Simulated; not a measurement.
## GaH3 (model cell, started as ReO3 type): relaxing the cell for a phonon run

Aim: bring GaH3 (model cell, started as ReO3 type) to small forces and stress, as phonons need.

Program: an electronic-structure code. Level of theory: DFT LDA, scalar-relativistic, plane waves, PAW. Results are calculated unless marked as measured.

The structure was built from a prototype and need not be the compound's stable phase.

### 1. Set-up

The structure is cubic, space group Pm-3m (No. 221). Conventional cell: a = 3.919 Å, b = 3.919 Å, c = 3.919 Å, α = 90.00°, β = 90.00°, γ = 90.00°. Ga has 6 H at 1.96 Å nearest. H has 2 Ga at 1.96 Å nearest. Farther neighbours are not listed.

Structure file:

```cif
data_structure
_symmetry_space_group_name_H-M 'P 1'
_symmetry_Int_Tables_number 1
_cell_length_a 3.9188
_cell_length_b 3.9188
_cell_length_c 3.9188
_cell_angle_alpha 90.000
_cell_angle_beta 90.000
_cell_angle_gamma 90.000
_cell_volume 60.18
loop_
_atom_site_label
_atom_site_type_symbol
_atom_site_fract_x
_atom_site_fract_y
_atom_site_fract_z
_atom_site_occupancy
Ga1 Ga 0.00000 0.00000 0.00000 1
H2 H 0.50000 0.00000 0.00000 1
H3 H 0.00000 0.50000 0.00000 1
H4 H 0.00000 0.00000 0.50000 1
```

### 2. A coarse first look

First a cheap look: the gap decides the mesh and the occupations, the pressure tells how far the cell has to move.

Contents of input.yaml:

```yaml
crystal:
  lattice:
    - [3.9188, 0.0, 0.0]
    - [0.0, 3.9188, 0.0]
    - [0.0, 0.0, 3.9188]
  atoms:
    - { symbol: Ga, position: [0.0, 0.0, 0.0] }
    - { symbol: H, position: [0.5, 0.0, 0.0] }
    - { symbol: H, position: [0.0, 0.5, 0.0] }
    - { symbol: H, position: [0.0, 0.0, 0.5] }
kpoints:
  mp_grid: { grid: [6, 6, 6] }
hamiltonian:
  xc: lda
scf:
  occupations: { method: gaussian, width: 0.1 }
output:
  forces: true
  stress: true
  eigenvalues: true
```

The run is started by

```console
> dft run input.yaml --threads 4 --pin off --max-ram 7168MiB --backend cpu --events-out ev --progress --plain --runs-dir out
```

Numbers of over 12 decimals in the logs are rounded to 6 here.

The log of the run:

```text
Engine: dft, aarch64-unknown-linux-gnu
Pseudopotentials: kind: paw
Pseudopotential: Ga, paw, valence charge 13, recommended cutoff 420 eV (normal), Ga.paw
Pseudopotential: H, paw, valence charge 1, recommended cutoff 420 eV (normal), H.paw
Functional definition: SPW92
  exchange = slater_x
  correlation = pw_c
Crystal: 4 atoms, lattice volume = 60.181 Å³
Basis set: ecut = 420 eV, 1189 PW (Γ)
[...]
--- Band table (eV; the first three rows and the last of 20) ---
  k-point 0: bands = [... 4 lower, -14.4957, -8.1421, -0.0256, -0.0256, 3.3561, 3.3561, 3.3561, 5.8167]
  k-point 1: bands = [... 4 lower, -14.4956, -7.9415, -1.2285, 0.0261, 3.5119, 3.5119, 3.7890, 7.2852]
  k-point 2: bands = [... 4 lower, -14.4953, -7.4142, -3.0029, 0.1331, 3.8727, 3.8727, 4.5215, 7.8481]
  k-point 19: bands = [... 4 lower, -14.5106, -3.5531, -3.0878, -3.0878, -3.0878, 5.6978, 5.6978, 5.6978]
[key lines of the parts left out:]
SCF converged after 7 iterations
Free energy (F): -3751.936240 eV
Fermi energy:    -0.681697 eV
P = ⅓ Tr σ = -11.5086 GPa (-115.086 kbar)
```

It took 0.41 s on 4 threads of Arm Neoverse V2, shared host; peak memory 0.29 GiB.

Numbers from this step:

| Item | Value |
| --- | --- |
| pressure | -11.51 GPa |
| volume per atom | 15.05 Å³ |
| gap on the k-mesh | 0 eV |

The coarse mesh shows no gap and a pressure of -11.5 GPa.

### 3. Rough relaxation

The start is far from rest, so a relaxation with loose tolerances brings it close first.

Edit input.yaml of step 2 so:

```diff
@@ -20 +20,6 @@
   eigenvalues: true
+relax:
+  adjacent_minimum: "off"
+  f_tol: 0.05
+  max_steps: 80
+  cell: { stress_tol: 0.5 }
```

The log of the run:

```text
[...]
Crystal: 4 atoms, lattice volume = 60.181 Å³
Basis set: ecut = 420 eV, 1189 PW (Γ)
Bands: 12, of which v1, the nominal top of the filled ones, is band 8 counted from 1 (7 counted from 0)
Symmetry: 48 space group operations
[...]
k-points: 20 of 216
[...]
F+E_penalty+E_count = -3752.91147464 eV   max|allowed force component| = 7.190e-32 eV/Å   (the final SCF, on the basis selected at the relaxed cell)
  cell:  # Å, volume = 40.5817 Å³
    - [3.436451, 0, 0]
    - [0, 3.436451, 0]
    - [0, 0, 3.436451]
  atoms:
    - { symbol: Ga, position: [0, 0, 0] }
    - { symbol: H, position: [0.500000, 0, 0] }
    - { symbol: H, position: [0, 0.5, 0] }
    - { symbol: H, position: [0, 0, 0.5] }
[key lines of the parts left out:]
SCF converged after 5 iterations
Free energy (F): -3752.911475 eV
Fermi energy:    2.533175 eV
P = ⅓ Tr σ = -0.1078 GPa (-1.078 kbar)
```

Wall time 1.9 s (4 threads); peak memory 0.3 GiB.

The steps of the relaxation:

| step | energy less that of the first step (eV) | largest force component (eV/Å) | pressure (GPa) | volume (Å³) |
| --- | --- | --- | --- | --- |
| 1 | 0.0000 | 0.0000 | -11.51 | 60.18 |
| 2 | -0.5662 | 0.0000 | -9.54 | 51.80 |
| 3 | -0.9223 | 0.0000 | -4.55 | 44.24 |
| 4 | -0.9803 | 0.0000 | 0.58 | 40.22 |
| 5 | -0.9806 | 0.0000 | 0.01 | 40.58 |
| 6* | -0.9752 | 0.0000 | -0.11 | 40.58 |

Relaxation steps marked * repeat the geometry before them on a plane-wave basis chosen anew for their cell, so energy and pressure can jump there.

The run keeps the 48 symmetry operations that it works with, so distortions that break them were not tested.

| cell as run | before | after | change |
| --- | --- | --- | --- |
| a (Å) | 3.919 | 3.436 | -12.3 % |
| b (Å) | 3.919 | 3.436 | -12.3 % |
| c (Å) | 3.919 | 3.436 | -12.3 % |
| volume (Å³/atom) | 15.05 | 10.15 | -32.6 % |

The relaxed structure:

```cif
data_structure
_symmetry_space_group_name_H-M 'P 1'
_symmetry_Int_Tables_number 1
_cell_length_a 3.4365
_cell_length_b 3.4365
_cell_length_c 3.4365
_cell_angle_alpha 90.000
_cell_angle_beta 90.000
_cell_angle_gamma 90.000
_cell_volume 40.58
loop_
_atom_site_label
_atom_site_type_symbol
_atom_site_fract_x
_atom_site_fract_y
_atom_site_fract_z
_atom_site_occupancy
Ga1 Ga 0.00000 0.00000 0.00000 1
H2 H 0.50000 0.00000 0.00000 1
H3 H 0.00000 0.50000 0.00000 1
H4 H 0.00000 0.00000 0.50000 1
```

This step gave:

- pressure: -0.1078 GPa
- volume per atom: 10.15 Å³

In this step the volume went from 15.05 to 10.15 Å³/atom.

### 4. Bringing the structure to rest

Harmonic phonons are second derivatives at a point where the forces vanish, and they are wanted at zero stress, so atoms and cell are relaxed first.

Contents of input.yaml:

```yaml
crystal:
  lattice:
    - [3.4364505215, 0.0, 0.0]
    - [0.0, 3.4364505215, 0.0]
    - [0.0, 0.0, 3.4364505215]
  atoms:
    - { symbol: Ga, position: [0.0, 0.0, 0.0] }
    - { symbol: H, position: [0.5, 0.0, 0.0] }
    - { symbol: H, position: [0.0, 0.5, 0.0] }
    - { symbol: H, position: [0.0, 0.0, 0.5] }
kpoints:
  mp_grid: { grid: [10, 10, 10] }
hamiltonian:
  xc: lda
scf:
  occupations: { method: gaussian, width: 0.1 }
output:
  forces: true
  stress: true
  eigenvalues: true
  write_density: true
  write_potential: true
  elf: true
  volumetric_format: npy
relax:
  adjacent_minimum: "off"
  f_tol: 0.005
  max_steps: 80
  cell: { stress_tol: 0.05 }
```

The log of the run:

```text
[...]
Crystal: 4 atoms, lattice volume = 40.582 Å³
Basis set: ecut = 420 eV, 751 PW (Γ)
Bands: 12, of which v1, the nominal top of the filled ones, is band 8 counted from 1 (7 counted from 0)
[... 1 set-up line as in the run before ...]
[...]
k-points: 56 of 1000
[...]
SCF iter   1: F=—  HF=-3752.892873 eV  |F-HF|=—  |Δ(HF+E_count)|=         —  Δρ=1.66e-2  dr2=6.52e-2  ethr=1.77e-3  ⟨swp⟩=5.0  Hψ=3664  notcnv=0
[...]
SCF iter   7: F=-3752.870431 eV  HF=-3752.870431 eV  |F-HF|=1.82e-9  |Δ(HF+E_count)|=   4.38e-8  Δρ=3.24e-6  dr2=2.57e-9  ethr=6.25e-10  ⟨swp⟩=8.5  Hψ=4550  notcnv=0
SCF 1 converged in 7 iterations: F = -3752.870431 eV  dr2 = 2.57e-9
[...]
relax step   1: F+E_penalty+E_count = -3752.87043131 eV  Δ(F+E_penalty+E_count) = +0.000e0 eV  max|allowed force component| = 3.261e-31 eV/Å  Δτ_max = 0.0000 Å  P = +0.053 GPa  Ω = 40.582 Å³  (7 SCF iters, dr2 threshold 1.00e-7 eV, accepted)
Crystal: 4 atoms, lattice volume = 40.608 Å³
[...]
SCF iter   4: F=-3752.870414 eV  HF=-3752.870414 eV  |F-HF|=2.20e-10  |Δ(HF+E_count)|=   9.71e-9  Δρ=1.33e-6  dr2=5.87e-10  ethr=4.39e-11  ⟨swp⟩=6.4  Hψ=3140  notcnv=0
SCF 2 converged in 4 iterations: F = -3752.870414 eV  dr2 = 5.87e-10
relax step   2: F+E_penalty+E_count = -3752.87041393 eV  Δ(F+E_penalty+E_count) = +1.739e-5 eV  max|allowed force component| = 3.467e-31 eV/Å  Δτ_max = 0.0000 Å  P = +0.013 GPa  Ω = 40.608 Å³  energy of the carried Pulay correction = -2.280e-5 eV  (4 SCF iters, dr2 threshold 7.02e-9 eV, accepted)
[...]
SCF iter   1: F=—  HF=-3752.870425 eV  |F-HF|=—  |Δ(HF+E_count)|=         —  Δρ=1.99e-6  dr2=1.05e-9  ethr=3.13e-7  ⟨swp⟩=2.6  Hψ=5315  notcnv=0
eigensolver tolerance schedule: the retry pair's looser diagonalisation over-reported the residual by 47837.06 of it (diagonalisation noise at an unbounded share of the residual, at the tolerance the schedule requests for it); recorded, not acted on — ethr = c·dr2/N_el stays at c = 1.0e-1
SCF iter   2: F=—  HF=-3752.870422 eV  |F-HF|=—  |Δ(HF+E_count)|=   3.08e-6  Δρ=9.89e-7  dr2=2.59e-10  ethr=6.54e-12  ⟨swp⟩=3.1  Hψ=1404  notcnv=0
SCF iter   3: F=-3752.870422 eV  HF=-3752.870422 eV  |F-HF|=2.55e-11  |Δ(HF+E_count)|=  4.14e-11  Δρ=3.99e-7  dr2=3.91e-11  ethr=1.00e-12  ⟨swp⟩=4.5  Hψ=3129  notcnv=0
SCF 3 converged in 3 iterations: F = -3752.870422 eV  dr2 = 3.91e-11
relax step   3: F+E_penalty+E_count = -3752.87042172 eV  Δ(F+E_penalty+E_count) = -7.792e-6 eV  max|allowed force component| = 1.109e-30 eV/Å  Δτ_max = 0.0000 Å  P = +0.013 GPa  Ω = 40.608 Å³  stress off target by 1.34e-2 GPa  SCF on the basis re-selected at this cell (its energy is not comparable with the rows above)  (3 SCF iters)
basis re-selected at this cell: Δ(F+E_penalty+E_count) = -7.792e-6 eV, ΔP = +0.001 GPa vs the last step (what re-selecting the basis moved, of the pressure what is left beyond the Pulay correction that the steps carried, after the strain that the cell walked since its last selection, with what the two solves' SCF thresholds leave and, on support functions, any second-order correction that the steps lacked; it is no m [...]
SCF converged after 3 iterations
Free energy (F): -3752.870422 eV
[...]
Internal energy: -3752.867625 eV  (E = F + TS)
E sigma→0 (E₀):  -3752.869023 eV
Entropy (-TS):   -0.002797 eV (-0.699 meV/atom)
Fermi energy:    2.688356 eV
[...]
--- Stress (GPa, compression-positive) ---
        0.013435      -0.000000       0.000000
       -0.000000       0.013435      -0.000000
        0.000000      -0.000000       0.013435
  P = ⅓ Tr σ = 0.0134 GPa (0.134 kbar)
--- Band table (eV; the first three rows and the last of 56) ---
  k-point 0: bands = [... 4 lower, -11.7463, -7.6826, 3.0507, 3.0507, 6.7354, 6.7354, 6.7354, 10.4812]
  k-point 1: bands = [... 4 lower, -11.7461, -7.5779, 2.2148, 3.0847, 6.8298, 6.8298, 7.2566, 11.0743]
  k-point 2: bands = [... 4 lower, -11.7456, -7.2671, 0.6381, 3.1775, 7.0969, 7.0969, 8.0307, 12.6418]
  k-point 55: bands = [... 4 lower, -11.8037, -1.4029, -1.4029, -1.4029, -0.0843, 8.4220, 8.4220, 8.4220]
--- Relaxed structure (2 steps of the walk, 2 accepted, 1 SCFs on fresh bases) ---
[...]
cell:  # Å, volume = 40.6080 Å³
    - [3.437194, 0, 0]
    - [0, 3.437194, 0.0]
    - [0, 0.0, 3.437194]
  atoms:
    - { symbol: Ga, position: [0, 0, 0] }
    - { symbol: H, position: [0.5, 0, 0] }
    - { symbol: H, position: [0, 0.5, 0] }
    - { symbol: H, position: [0, 0, 0.5] }
```

Elapsed: 1.3 s, on 4 threads; peak memory 0.32 GiB.

Little changed from the start: no atom moved by 0.005 Å and no cell edge by 0.1 %.

Numbers from this step:

* pressure: 0.01344 GPa

Electrostatic potential energy in the ac plane at fractional y = 0.000, with atoms of Ga and H within 0.2 Å of it. With pseudopotentials it is smooth inside the atoms' cores, unlike the true potential.

Ten even steps from '_' (-34 eV) to '@' (7 eV), each cell a mean:
```
------==####--..==##**==----
------++##%%####%%%%##++----
--==++##%%@@@@@@@@@@%%**++==
****##%%@@@@@@@@@@@@@@%%##**
**##%%@@@@@@@@@@@@@@@@@@%%##
::++%%@@@@@@@@@@@@@@@@@@%%==
__::##@@@@@@@@@@@@@@@@@@##..
..==%%@@@@@@@@@@@@@@@@@@##--
**##%%@@@@@@@@@@@@@@@@@@%%##
**##%%%%@@@@@@@@@@@@@@%%####
====**##%%@@@@@@@@@@%%##++==
------**%%%%%%##%%%%##++----
------==####==::++##**==----
------==****..__::****------
```
Columns run along a (3.4 Å; values clipped at the 3rd and 97th percentile), rows up along c (3.4 Å). Atoms in or near the plane, at fractional coordinates: Ga at (0.00, 0.00), H at (0.50, 0.00), H at (0.00, 0.50).

Valence density in the ac plane at fractional y = 0.000, with atoms of Ga and H within 0.2 Å of it. It is the smooth field of the valence electrons, not physical close to the nuclei.

Ten steps, logarithmic in the rise over the least value, from '0' (0 e/Å³) to '9' (45 e/Å³), each cell a mean:
```
87421122211257
54211111111135
22110000000112
11100000000011
11100000000011
22100000000012
32100000000012
22100000000012
11100000000011
11100000000011
22100000000112
54211111111124
87421122211247
98521123211258
```
Columns run along a (3.4 Å), rows up along c (3.4 Å). Atoms in or near the plane, at fractional coordinates: Ga at (0.00, 0.00), H at (0.50, 0.00), H at (0.00, 0.50).

ELF in the ac plane at fractional y = 0.000, with atoms of Ga and H within 0.2 Å of it. It is the smooth field of the valence electrons, not physical close to the nuclei.

Ten even steps from '_' (0.15 × 1e-1) to '@' (9.98 × 1e-1), each cell a mean:
```
____..::==%%@@@@@@##--::____
__....::==##@@@@@@##--::..__
::::::::--++##%%##++--::::::
==----::::::--==--::::------
%%##**==::..__..__..::++####
@@@@@@**::__________--##@@@@
@@@@@@%%--________..==%%@@@@
@@@@@@##::__________--##@@@@
%%%%##==::________..::++##%%
======--::::::--::::::--====
::::::::--==##%%**==::::::::
__..::::==##@@@@@@**--::....
____..::==%%@@@@@@##--::..__
--____::==%%@@@@@@%%==::____
```
Columns run along a (3.4 Å), rows up along c (3.4 Å). Atoms in or near the plane, at fractional coordinates: Ga at (0.00, 0.00), H at (0.50, 0.00), H at (0.00, 0.50).

In this step the volume went from 10.15 to 10.15 Å³/atom.

### 5. Relaxing to small forces for the phonons

Phonons need a cell at rest on their own settings, so the relaxation is repeated with tight tolerances on forces and stress on the k mesh and occupations of the first response run.

Contents of input.yaml:

```yaml
crystal:
  lattice:
    - [3.43719366, 0.0, 0.0]
    - [0.0, 3.43719366, 0.0]
    - [0.0, 0.0, 3.43719366]
  atoms:
    - { symbol: Ga, position: [0.0, 0.0, 0.0] }
    - { symbol: H, position: [0.5, 0.0, 0.0] }
    - { symbol: H, position: [0.0, 0.5, 0.0] }
    - { symbol: H, position: [0.0, 0.0, 0.5] }
kpoints:
  mp_grid: { grid: [10, 10, 10] }
hamiltonian:
  xc: lda
scf:
  occupations: { method: methfessel_paxton, width: 0.15 }
output:
  forces: true
  stress: true
  eigenvalues: true
relax:
  adjacent_minimum: "off"
  f_tol: 0.001
  max_steps: 60
  cell: { stress_tol: 0.01 }
```

The log of the run:

```text
[...]
Crystal: 4 atoms, lattice volume = 40.608 Å³
Basis set: ecut = 420 eV, 751 PW (Γ)
Bands: 12, of which v1, the nominal top of the filled ones, is band 8 counted from 1 (7 counted from 0)
[... 1 set-up line as in the run before ...]
[...]
k-points: 56 of 1000
[...]
--- Relaxed structure (2 steps of the walk, 2 accepted, 1 SCFs on fresh bases) ---
[...]
cell:  # Å, volume = 40.6192 Å³
    - [3.437510, 0, 0.0]
    - [0, 3.437510, 0.0]
    - [0.0, 0.0, 3.437510]
  atoms:
    - { symbol: Ga, position: [0, 0, 0.0] }
    - { symbol: H, position: [0.500000, 0, 0.0] }
    - { symbol: H, position: [0, 0.500000, 0.0] }
    - { symbol: H, position: [0, 0, 0.500000] }
[key lines of the parts left out:]
SCF converged after 6 iterations
Free energy (F): -3752.868781 eV
Fermi energy:    2.677622 eV
P = ⅓ Tr σ = 0.0057 GPa (0.057 kbar)
```

The job ended after 1.3 s (4 threads; peak memory 0.32 GiB).

Little changed from the start: no atom moved by 0.005 Å and no cell edge by 0.1 %.

This step gave:

```yaml
pressure: 0.005745 GPa
```

The forces vanish by symmetry and the pressure is 0.006 GPa, within the tolerances set. The cell now holds 10.15 Å³/atom.

### 6. Summary of results

* space group after relaxation (within 0.01 Å): Pm-3m
* lattice constant a: 3.438 Å
* lattice constant b: 3.438 Å
* lattice constant c: 3.438 Å
* volume per atom: 10.2 Å³

**Reading.** The forces vanish by symmetry and the pressure is 0.006 GPa, within the tolerances set. The cell now holds 10.15 Å³/atom. The relaxation keeps the symmetry of its start, so it says nothing on stability against lower symmetry. The starting cell was built on a prototype and not taken from a measurement, so the phase need not exist.

[Logs are printed without paths, hosts, clocks, repeated set-up lines and the standing remarks that a program may print on its own settings, such as how far it seeks lower states.]

[Hosts, paths, dates, database ids (printed as entryN), source tags and the programs' standing remarks are cut or masked in the printed files.]
